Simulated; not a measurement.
# LiI (001) on TiC(001): work function and capacitance, part 3 of 5

Wanted: Δφ, ε and EOT of LiI (001) on TiC(001).

Plane-wave DFT, PBEsol-D3(BJ), built-in PAW (the session's first sound run).

So far, work function, upper face (eV): step 2 (the bare metal) 4.47; step 3 (18 atoms, units 1) 4.02.

### Step 6. Film on the metal, relaxed, 20 atoms, units 2

System of this step: 2 units of LiI (001) on TiC(001). The cell holds 20 atoms: 8 Ti, 8 C, 2 Li and 2 I. Its edges and angles: a = 4.250 Å, b = 4.250 Å, c = 30.737 Å, α = 90.0°, β = 90.0°, γ = 90.0°. Regions: metal, 16 atoms (8 Ti and 8 C); film, 4 atoms (2 Li and 2 I). Vacuum lies along c.

The next thickness, treated alike, to see whether the work function has settled and what the added layers screen.

File input.yaml:

```yaml
crystal:
  lattice:
    - [4.24971175, 0.0, 0.0]
    - [0.0, 4.24971175, 0.0]
    - [0.0, 0.0, 30.737482049]
  atoms:
    - { symbol: Ti, position: [0.0, 0.5, 0.292802123] }
    - { symbol: Ti, position: [0.5, 0.0, 0.292802123] }
    - { symbol: C, position: [0.0, 0.0, 0.292802123] }
    - { symbol: C, position: [0.5, 0.5, 0.292802123] }
    - { symbol: Ti, position: [0.0, 0.0, 0.364299869] }
    - { symbol: Ti, position: [0.5, 0.5, 0.364299869] }
    - { symbol: C, position: [0.0, 0.5, 0.364299869] }
    - { symbol: C, position: [0.5, 0.0, 0.364299869] }
    - { symbol: Ti, position: [0.0, 0.5, 0.4357976149] }
    - { symbol: Ti, position: [0.5, 0.0, 0.4357976149] }
    - { symbol: C, position: [0.0, 0.0, 0.4357976149] }
    - { symbol: C, position: [0.5, 0.5, 0.4357976149] }
    - { symbol: Ti, position: [0.0, 0.0, 0.5072953609] }
    - { symbol: Ti, position: [0.5, 0.5, 0.5072953609] }
    - { symbol: C, position: [0.0, 0.5, 0.5072953609] }
    - { symbol: C, position: [0.5, 0.0, 0.5072953609] }
    - { symbol: Li, position: [0.5, 0.5, 0.6094345015] }
    - { symbol: I, position: [0.0, 0.0, 0.6094345015] }
    - { symbol: Li, position: [0.0, 0.0, 0.707197877] }
    - { symbol: I, position: [0.5, 0.5, 0.707197877] }
kpoints:
  mp_grid: { grid: [8, 8, 1] }
hamiltonian:
  xc: pbesol
  dispersion: d3bj
scf:
  occupations: { method: fermi_dirac, width: 0.1 }
  convergence: { dr2_threshold: 1.0e-09 }
efield:
  axis: 3
  dipole_correction: true
  ramp_position: 0.97
  ramp_width: 0.06
relax:
  f_tol: 0.01
  max_steps: 90
  constraints: [{ sites: [0, 1, 2, 3, 4, 5, 6, 7] }]
output:
  dos: { projected: true, e_range: [-8, 6] }
  bader: true
  write_potential: true
  write_density: true
  volumetric_format: npy
  elf: true
```

Run with:

```bash
$ dft run input.yaml --threads 4 --pin off --max-ram 12288MiB --backend cpu --events-out ev --progress --plain --runs-dir out
```

Numbers of over 12 decimals in the logs are rounded to 6 here.

Output:

```text
[...]
Crystal: 20 atoms, lattice volume = 555.120 Å³
Basis set: ecut = 420 eV, 10767 PW (Γ), exchange–correlation on 60×60×432 points (8 copies of the dense FFT grid, shifted against one another)
Bands: 104, of which v1, the nominal top of the filled ones, is band 84 counted from 1 (83 counted from 0)
Symmetry: 8 space group operations
[...]
k-points: 15 of 64
[...]
SCF iter   1: F=—  HF=-37055.741445 eV  |F-HF|=—  |Δ(HF+E_count)|=         —  Δρ=5.56e-3  dr2=2.42e-1  ethr=1.77e-3  p=0.030 e·Å  D=9.72e-3 V/Å  ΔV_dip=-0.30 eV  dr2_dipole=2.95e-3  V_vac-E_F(+/−)=3.83/4.13 eV  ⟨swp⟩=10.3  Hψ=7694  notcnv=0
[...]
SCF iter  10: F=-37055.698550 eV  HF=-37055.698550 eV  |F-HF|=3.86e-9  |Δ(HF+E_count)|=   1.55e-8  Δρ=4.09e-7  dr2=8.85e-10  ethr=1.00e-12  p=0.066 e·Å  D=2.17e-2 V/Å  ΔV_dip=-0.67 eV  dr2_dipole=2.13e-11  V_vac-E_F(+/−)=3.38/4.04 eV  ⟨swp⟩=14.2  Hψ=11064  notcnv=0
SCF 1 converged in 10 iterations: F = -37055.698550 eV  dr2 = 8.85e-10
[...]
relax step   1: F+E_penalty+E_count = -37055.69854987 eV  Δ(F+E_penalty+E_count) = +0.000e0 eV  max|allowed force component| = 2.537e0 eV/Å  Δτ_max = 0.0000 Å  (10 SCF iters, accepted)
[...]
SCF iter  11: F=-37056.056483 eV  HF=-37056.056483 eV  |F-HF|=3.13e-10  |Δ(HF+E_count)|=   3.99e-9  Δρ=2.60e-7  dr2=3.82e-10  ethr=1.00e-12  p=0.021 e·Å  D=6.84e-3 V/Å  ΔV_dip=-0.21 eV  dr2_dipole=5.54e-12  V_vac-E_F(+/−)=3.86/4.07 eV  ⟨swp⟩=15.2  Hψ=10306  notcnv=0
SCF 2 converged in 11 iterations: F = -37056.056483 eV  dr2 = 3.82e-10
relax step   2: F+E_penalty+E_count = -37056.05648272 eV  Δ(F+E_penalty+E_count) = -3.579e-1 eV  max|allowed force component| = 5.654e-1 eV/Å  Δτ_max = 0.1969 Å  (11 SCF iters, accepted)
SCF iter   1: F=—  HF=-37056.148648 eV  |F-HF|=—  |Δ(HF+E_count)|=         —  Δρ=3.51e-3  dr2=2.05e-1  ethr=1.63e-3  p=0.021 e·Å  D=6.84e-3 V/Å  ΔV_dip=-0.21 eV  dr2_dipole=9.34e-3  V_vac-E_F(+/−)=3.88/4.09 eV  ⟨swp⟩=4.5  Hψ=3148  notcnv=0  defer=14
[...]
SCF iter  10: F=-37056.123435 eV  HF=-37056.123435 eV  |F-HF|=8.73e-11  |Δ(HF+E_count)|=   1.71e-8  Δρ=3.27e-7  dr2=8.55e-10  ethr=1.00e-12  p=0.023 e·Å  D=7.34e-3 V/Å  ΔV_dip=-0.23 eV  dr2_dipole=9.76e-12  V_vac-E_F(+/−)=3.85/4.07 eV  ⟨swp⟩=14.5  Hψ=10690  notcnv=0
SCF 3 converged in 10 iterations: F = -37056.123435 eV  dr2 = 8.55e-10
relax step   3: F+E_penalty+E_count = -37056.12343528 eV  Δ(F+E_penalty+E_count) = -6.695e-2 eV  max|allowed force component| = 9.213e-2 eV/Å  Δτ_max = 0.1909 Å  (10 SCF iters, accepted)
[...]
relax step   4: F+E_penalty+E_count = -37056.12664210 eV  Δ(F+E_penalty+E_count) = -3.207e-3 eV  max|allowed force component| = 3.238e-2 eV/Å  Δτ_max = 0.0653 Å  (9 SCF iters, accepted)
[...]
relax step   5: F+E_penalty+E_count = -37056.12684960 eV  Δ(F+E_penalty+E_count) = -2.075e-4 eV  max|allowed force component| = 1.268e-2 eV/Å  Δτ_max = 0.0145 Å  (8 SCF iters, accepted)
SCF iter   1: F=—  HF=-37056.127111 eV  |F-HF|=—  |Δ(HF+E_count)|=         —  Δρ=5.89e-5  dr2=5.57e-5  ethr=4.24e-7  p=0.022 e·Å  D=7.14e-3 V/Å  ΔV_dip=-0.22 eV  dr2_dipole=9.21e-7  V_vac-E_F(+/−)=3.85/4.07 eV  ⟨swp⟩=2.5  Hψ=3115  notcnv=0  defer=4
[...]
SCF iter   7: F=-37056.126903 eV  HF=-37056.126903 eV  |F-HF|=1.31e-10  |Δ(HF+E_count)|=  4.66e-10  Δρ=1.96e-7  dr2=3.03e-10  ethr=1.00e-12  p=0.022 e·Å  D=7.11e-3 V/Å  ΔV_dip=-0.22 eV  dr2_dipole=1.18e-11  V_vac-E_F(+/−)=3.86/4.07 eV  ⟨swp⟩=10.7  Hψ=9506  notcnv=0
SCF 6 converged in 7 iterations: F = -37056.126903 eV  dr2 = 3.03e-10
relax step   6: F+E_penalty+E_count = -37056.12690306 eV  Δ(F+E_penalty+E_count) = -5.345e-5 eV  max|allowed force component| = 6.058e-3 eV/Å  Δτ_max = 0.0066 Å  (7 SCF iters, accepted)
[...]
SCF converged after 7 iterations
Free energy (F): -37056.126903 eV
[...]
Internal energy: -37056.034475 eV  (E = F + TS)
E sigma→0 (E₀):  -37056.080689 eV
Entropy (-TS):   -0.092428 eV (-4.621 meV/atom)
Fermi energy:    3.422267 eV
Dipole field:    D = 0.007103 V/Å  (p = 0.021790 e·Å, saw-weighted, corrected)
Work function:   Φ+ = 3.8554 eV   Φ− = 4.0737 eV
[...]
--- Forces (eV/Å), atoms counted from 1 ---
  atom   1  Ti     0.00000000     0.00000000     1.86513275
  atom   2  Ti    -0.00000000     0.00000000     1.86513275
  atom   3  C     -0.00000000     0.00000000    -0.89375279
  atom   4  C      0.00000000     0.00000000    -0.87034173
  atom   5  Ti    -0.00000000     0.00000000    -0.10665626
  atom   6  Ti    -0.00000000     0.00000000    -0.31714870
  atom   7  C     -0.00000000     0.00000000    -0.77194703
  atom   8  C      0.00000000     0.00000000    -0.77194703
  atom   9  Ti     0.00000000     0.00000000    -0.00065750
  atom  10  Ti    -0.00000000     0.00000000    -0.00065750
  atom  11  C     -0.00000000     0.00000000     0.00105134
  atom  12  C     -0.00000000     0.00000000     0.00242114
  atom  13  Ti    -0.00000000     0.00000000    -0.00605823
  atom  14  Ti     0.00000000     0.00000000     0.00134822
  atom  15  C     -0.00000000     0.00000000     0.00154450
  atom  16  C      0.00000000     0.00000000     0.00154450
  atom  17  Li    -0.00000000     0.00000000    -0.00072598
  atom  18  I     -0.00000000     0.00000000     0.00086371
  atom  19  Li     0.00000000     0.00000000     0.00067053
  atom  20  I      0.00000000     0.00000000     0.00017144
  max |Σ_I F_I| component: 1.19e-5 eV/Å
--- Band table (eV; the first three rows and the last of 15) ---
  k-point 0: bands = [... 80 lower, 3.2962, 3.3823, 3.3823, 3.4092, 3.4500, 3.9038, 3.9041, 3.9041, ... 16 higher]
  k-point 1: bands = [... 80 lower, 3.0277, 3.2400, 3.4115, 3.4473, 3.7433, 3.8292, 3.9592, 4.0361, ... 16 higher]
  k-point 2: bands = [... 80 lower, 2.4414, 2.5783, 2.8168, 3.0044, 3.1257, 4.1699, 4.6445, 4.6709, ... 16 higher]
  k-point 14: bands = [... 80 lower, 1.1147, 1.1481, 1.1481, 1.1501, 4.6634, 5.7262, 5.7262, 5.7556, ... 16 higher]
--- Relaxed structure (6 steps of the walk, 6 accepted, 0 SCFs on fresh bases) ---
  F+E_penalty+E_count = -37056.12690306 eV   max|allowed force component| = 6.058e-3 eV/Å
  atoms:
    - { symbol: Ti, position: [0.0, 0.5, 0.292802123] }
    - { symbol: Ti, position: [0.5, 0.0, 0.292802123] }
    - { symbol: C, position: [0.0, 0.0, 0.292802123] }
    - { symbol: C, position: [0.5, 0.5, 0.292802123] }
    - { symbol: Ti, position: [0.0, 0.0, 0.364300] }
    - { symbol: Ti, position: [0.5, 0.5, 0.364300] }
    - { symbol: C, position: [0.0, 0.5, 0.364300] }
    - { symbol: C, position: [0.5, 0.0, 0.364300] }
    - { symbol: Ti, position: [0, 0.5, 0.433013] }
    - { symbol: Ti, position: [0.5, 0.0, 0.433013] }
    - { symbol: C, position: [0, 0.0, 0.433576] }
    - { symbol: C, position: [0.5, 0.5, 0.433505] }
    - { symbol: Ti, position: [0, 0.0, 0.501923] }
    - { symbol: Ti, position: [0.5, 0.5, 0.499878] }
    - { symbol: C, position: [0, 0.5, 0.504449] }
    - { symbol: C, position: [0.5, 0.0, 0.504449] }
    - { symbol: Li, position: [0.5, 0.5, 0.613659] }
    - { symbol: I, position: [0, 0.0, 0.603884] }
    - { symbol: Li, position: [0, 0.0, 0.692750] }
    - { symbol: I, position: [0.5, 0.5, 0.703594] }
--- Bader charges: 20 sites ---
  site symbol  charge [e]  shift [e]
     0     Ti      1.6486     0.0005
     1     Ti      1.6486     0.0005
     2      C     -1.6429     0.0004
     3      C     -1.6425     0.0004
     4     Ti      1.6522     0.0006
     5     Ti      1.6519     0.0006
     6      C     -1.6631     0.0006
     7      C     -1.6631     0.0006
     8     Ti      1.6436     0.0006
     9     Ti      1.6436     0.0006
    10      C     -1.6756     0.0005
    11      C     -1.6837     0.0002
    12     Ti      1.6394     0.0003
    13     Ti      1.6110     0.0001
    14      C     -1.5962     0.0005
    15      C     -1.5958     0.0005
    16     Li      0.8941     0.0004
    17      I     -0.8699     0.0005
    18     Li      0.8945     0.0004
    19      I     -0.8948     0.0004
  estimated error of the sums over rays = 9.5e-4 e
```

Run time: 3.7 min. Hardware: 4 threads of Arm Neoverse V1, shared host; peak memory 2 GiB.

Relaxation path:

```
step  energy less that of the first step (eV)  largest force component (eV/Å)
   1                                   0.0000                          2.5370
   2                                  -0.3579                          0.5654
   3                                  -0.4249                          0.0921
   4                                  -0.4281                          0.0324
   5                                  -0.4283                          0.0127
   6                                  -0.4284                          0.0061
```

The run keeps the 8 symmetry operations that it works with, so distortions that break them were not tested.

The atoms that moved most (Å):

```csv
atom,dx,dy,dz,length
Li19,0.000,0.000,-0.444,0.444
Ti14,0.000,0.000,-0.228,0.228
I18,0.000,0.000,-0.171,0.171
Ti13,0.000,0.000,-0.165,0.165
Li17,0.000,0.000,0.130,0.130
I20,0.000,0.000,-0.111,0.111
C15,0.000,0.000,-0.087,0.087
C16,0.000,0.000,-0.087,0.087
```

Numbers from this step:

```
energy at zero smearing        : -37056.0807 eV
work function, upper face      : 3.855 eV
dipole along the normal        : 0.02179 e·Å
step between the vacuum levels : -0.2183 eV
```

The density of states has structure finer than the step of the table below, so its rows give means over 0.5 eV, whole bins alone (the curve runs from -8 to 2 eV). Peaks (eV: height): -4.49: 15.2, -3.65: 16.8, -2.81: 43.9, 1.23: 12.0, 1.61: 13.8.

Density of states against energy, zero at the Fermi level; means over each step:

energy (eV), density of states (states/eV a cell) and a bar:
```
     -6.0        0.0 
     -5.5        1.0 #
     -5.0        3.2 #####
     -4.5       10.9 ################
     -4.0       10.4 ###############
     -3.5       14.0 ####################
     -3.0       17.1 #########################
     -2.5       20.7 ##############################
     -2.0       19.0 ############################
     -1.5       10.9 ################
     -1.0        8.7 #############
     -0.5        3.0 ####
      0.0        2.5 ####
      0.5        3.6 #####
      1.0        5.1 #######
      1.5        9.2 #############
```

Projected DOS per atom over height of the atomic layer and energy from the Fermi level. Layers: Ti2C2 Ti2C2 Ti2C2 Ti2C2 LiI LiI from below.

Values in states/eV, 22 rows by 6 columns, each cell a mean:
```
0.87 0.55 0.53 0.63 0.07 0.01
0.52 0.37 0.37 0.40 0.09 0.01
0.29 0.27 0.27 0.28 0.03 0.00
0.22 0.19 0.18 0.24 0.01 0.00
0.22 0.10 0.10 0.19 0.00 0.00
0.23 0.14 0.13 0.21 0.01 0.00
0.64 0.31 0.30 0.73 0.10 0.01
0.74 0.40 0.39 0.90 0.12 0.01
1.33 0.77 0.80 1.38 0.22 0.06
1.31 1.05 0.91 1.07 0.45 0.51
0.83 1.30 1.33 0.70 1.10 1.74
0.35 0.48 0.54 0.36 1.06 1.57
0.43 0.66 0.67 0.46 0.99 0.96
0.36 0.65 0.63 0.35 0.65 0.49
0.16 0.36 0.38 0.25 1.62 1.11
0.07 0.25 0.27 0.10 0.07 0.02
0.03 0.07 0.09 0.03 0.01 0.00
0.00 0.00 0.00 0.00 0.00 0.00
0.00 0.00 0.00 0.00 0.00 0.00
0.00 0.00 0.00 0.00 0.00 0.00
0.00 0.00 0.00 0.00 0.00 0.00
0.00 0.00 0.00 0.00 0.00 0.00
```
Columns: height of the atomic layer (Å) from 9 to 21.5 (not evenly spaced); rows upwards: energy from the Fermi level (eV) from -7.95 to 1.95.

Electrostatic potential energy in the ca plane at fractional y = 0.000, with atoms of Ti and C and I and Li within 0.2 Å of it. With pseudopotentials it is smooth inside the atoms' cores, unlike the true potential.

Values in eV, 6 rows by 16 columns, each cell a mean:
```
-28 -12 -17  -9 -22 -20   3  -9  -8   1 -12  -5   6   7   7   7
 -4   1  -7  -2  -1  -1   6   0  -2   5   4   4   6   7   7   7
-30 -11 -30 -20 -18 -20   7   7   6   7   6   7   7   7   7   7
-21  -6 -25 -16 -12 -13   7   6   6   7   6   6   7   7   7   7
 -8  -1  -3   0  -5  -4   6  -4  -7   4   1   3   6   7   7   7
-32 -16 -25 -15 -27 -24   2  -8  -5  -1 -19  -9   5   7   7   7
```
Columns run along c (16.0 Å, from fractional 0.35 to 0.87 of the cell; values clipped at the 3rd and 97th percentile), rows up along a (4.2 Å). Atoms in or near the plane, at fractional coordinates: Ti at (0.36, 0.00), C at (0.36, 0.50), Ti at (0.43, 0.50), C at (0.43, 0.00), Ti at (0.50, 0.00), C at (0.50, 0.50), I at (0.60, 0.00), Li at (0.69, 0.00).

ELF in the ca plane at fractional y = 0.000, with atoms of Ti and C and I and Li within 0.2 Å of it. It is the smooth field of the valence electrons, not physical close to the nuclei.

Ten even steps from '0' (0.00 × 1e-1) to '9' (9.83 × 1e-1), each cell a mean:
```
64452673474353551167522367604993000000000000
25521577774135410157655667510110000000000000
23322223322223332125777776300000000000000000
77774135421577875202566652000000000000000000
74475253452664577300112110000000000000000000
71265351262661277300000000000000000000000000
76775156631676786201244421000000000000000000
56653113211456664114677764100000000000000000
13211356653123211136666677410000000000000000
46641676774256530167643467611650000000000000
61253661274441361267523367605995000000000000
```
Columns run along c (16.0 Å, from fractional 0.35 to 0.87 of the cell), rows up along a (4.2 Å). Atoms in or near the plane, at fractional coordinates: Ti at (0.36, 0.00), C at (0.36, 0.50), Ti at (0.43, 0.50), C at (0.43, 0.00), Ti at (0.50, 0.00), C at (0.50, 0.50), I at (0.60, 0.00), Li at (0.69, 0.00).

Valence density in the ca plane at fractional y = 0.000, with atoms of Ti and C and I and Li within 0.2 Å of it. It is the smooth field of the valence electrons, not physical close to the nuclei.

Ten steps, logarithmic in the rise over the least value, from '0' (0 e/Å³) to '9' (17 e/Å³), each cell a mean:
```
54325787434554336886311247985311166300000000
43222554223343223553101234653210011000000000
32112232212332112332100122332100000000000000
54222343223554223343210001111000000000000000
87423454335887423454210000000000000000000000
87434554336887434554310000000000000000000000
76323444324775323444210000110000000000000000
43212333212342212332110012221100000000000000
32212343222332212332100123433210000000000000
44324676323444325775211236874210034200000000
54335887534554336887311258996321278500000000
```
Columns run along c (16.0 Å, from fractional 0.29 to 0.81 of the cell), rows up along a (4.2 Å). Atoms in or near the plane, at fractional coordinates: Ti at (0.36, 0.00), C at (0.36, 0.50), Ti at (0.43, 0.50), C at (0.43, 0.00), Ti at (0.50, 0.00), C at (0.50, 0.50), I at (0.60, 0.00), Li at (0.69, 0.00).

The relaxation took 6 steps and lowered the energy by 0.43 eV; the largest force on the free atoms ends at 0.0061 eV/Å.

The work function is now 3.86 eV, -0.61 eV from the bare metal.

### Step 7. Single point, 20 atoms, units 2, field 0.1 V/Å

File input.yaml:

```yaml
crystal:
  lattice:
    - [4.24971175, 0.0, 0.0]
    - [0.0, 4.24971175, 0.0]
    - [0.0, 0.0, 30.737482049]
  atoms:
    - { symbol: Ti, position: [0.0, 0.5, 0.292802123] }
    - { symbol: Ti, position: [0.5, 0.0, 0.292802123] }
    - { symbol: C, position: [0.0, 0.0, 0.292802123] }
    - { symbol: C, position: [0.5, 0.5, 0.292802123] }
    - { symbol: Ti, position: [0.0, 0.0, 0.364299869] }
    - { symbol: Ti, position: [0.5, 0.5, 0.364299869] }
    - { symbol: C, position: [0.0, 0.5, 0.364299869] }
    - { symbol: C, position: [0.5, 0.0, 0.364299869] }
    - { symbol: Ti, position: [0.0, 0.5, 0.4330129705] }
    - { symbol: Ti, position: [0.5, 0.0, 0.4330129705] }
    - { symbol: C, position: [0.0, 0.0, 0.4335760761] }
    - { symbol: C, position: [0.5, 0.5, 0.4335054562] }
    - { symbol: Ti, position: [0.0, 0.0, 0.5019227619] }
    - { symbol: Ti, position: [0.5, 0.5, 0.4998783254] }
    - { symbol: C, position: [0.0, 0.5, 0.5044494702] }
    - { symbol: C, position: [0.5, 0.0, 0.5044494702] }
    - { symbol: Li, position: [0.5, 0.5, 0.6136589694] }
    - { symbol: I, position: [0.0, 0.0, 0.6038835373] }
    - { symbol: Li, position: [0.0, 0.0, 0.6927504794] }
    - { symbol: I, position: [0.5, 0.5, 0.7035937243] }
kpoints:
  mp_grid: { grid: [8, 8, 1] }
hamiltonian:
  xc: pbesol
  dispersion: d3bj
scf:
  occupations: { method: fermi_dirac, width: 0.1 }
  convergence: { dr2_threshold: 1.0e-10 }
efield:
  axis: 3
  dipole_correction: true
  ramp_position: 0.97
  ramp_width: 0.06
  amplitude: 0.1
output:
  write_potential: true
  write_density: true
  volumetric_format: npy
```

Output:

```text
[...]
Crystal: 20 atoms, lattice volume = 555.120 Å³
Basis set: ecut = 420 eV, 10767 PW (Γ)
Bands: 104, of which v1, the nominal top of the filled ones, is band 84 counted from 1 (83 counted from 0)
Symmetry: 8 space group operations
[...]
k-points: 15 of 64
[...]
k-point 0: bands = [... 80 lower, 3.2339, 3.3201, 3.3201, 3.3417, 3.3943, 3.8419, 3.8419, 3.8430, ... 16 higher]
  k-point 1: bands = [... 80 lower, 2.9626, 3.1790, 3.3503, 3.3838, 3.6824, 3.7676, 3.8979, 3.9745, ... 16 higher]
  k-point 2: bands = [... 80 lower, 2.3833, 2.5188, 2.7578, 2.9423, 3.0629, 4.1081, 4.5835, 4.6085, ... 16 higher]
  k-point 14: bands = [... 80 lower, 1.0571, 1.0919, 1.0994, 1.0994, 4.6340, 5.6466, 5.6466, 5.7739, ... 16 higher]
[key lines of the parts left out:]
SCF converged after 21 iterations
Free energy (F): -37056.136122 eV
Fermi energy:    3.360344 eV
Dipole field:    D = 0.052753 V/Å  (p = 0.161835 e·Å, saw-weighted, corrected)
```

It took 80 s on 4 threads; peak memory 2 GiB; 5.3 min of CPU time.

The dipole is 0.162 e·Å.

### Step 8. Single point, 20 atoms, units 2, field -0.1 V/Å

input.yaml: that of step 7 with these lines changed.

```diff
@@ -39,3 +39,3 @@
   ramp_width: 0.06
-  amplitude: 0.1
+  amplitude: -0.1
 output:
```

Output:

```text
[...]
Crystal: 20 atoms, lattice volume = 555.120 Å³
Basis set: ecut = 420 eV, 10767 PW (Γ)
Bands: 104, of which v1, the nominal top of the filled ones, is band 84 counted from 1 (83 counted from 0)
Symmetry: 8 space group operations
[...]
k-points: 15 of 64
[...]
k-point 0: bands = [... 80 lower, 3.3574, 3.4434, 3.4434, 3.4758, 3.5048, 3.9637, 3.9653, 3.9653, ... 16 higher]
  k-point 1: bands = [... 80 lower, 3.0919, 3.3001, 3.4717, 3.5098, 3.8035, 3.8899, 4.0194, 4.0967, ... 16 higher]
  k-point 2: bands = [... 80 lower, 2.4986, 2.6373, 2.8751, 3.0656, 3.1876, 4.2307, 4.7044, 4.7324, ... 16 higher]
  k-point 14: bands = [... 80 lower, 1.1713, 1.1963, 1.1963, 1.2074, 4.6912, 5.7119, 5.8046, 5.8046, ... 16 higher]
[key lines of the parts left out:]
SCF converged after 22 iterations
Free energy (F): -37056.131756 eV
Fermi energy:    3.483230 eV
Dipole field:    D = -0.038506 V/Å  (p = -0.118127 e·Å, saw-weighted, corrected)
```

The job ended after 82 s (4 threads; peak memory 2 GiB; 5.4 min of CPU time).

The dipole is -0.118 e·Å.

(Continued in part 4 of 5.)

[Logs are printed without paths, hosts, clocks, repeated set-up lines and the standing remarks that a program may print on its own settings, such as how far it seeks lower states.]

[Hosts, paths, dates, database ids (printed as entryN), source tags and the programs' standing remarks are cut or masked in the printed files.]

[Maps of the electrostatic potential energy from the program leave out the sawtooth potential of an applied field or a dipole correction, so their vacuum need not be flat; planar profiles and work functions include it.]
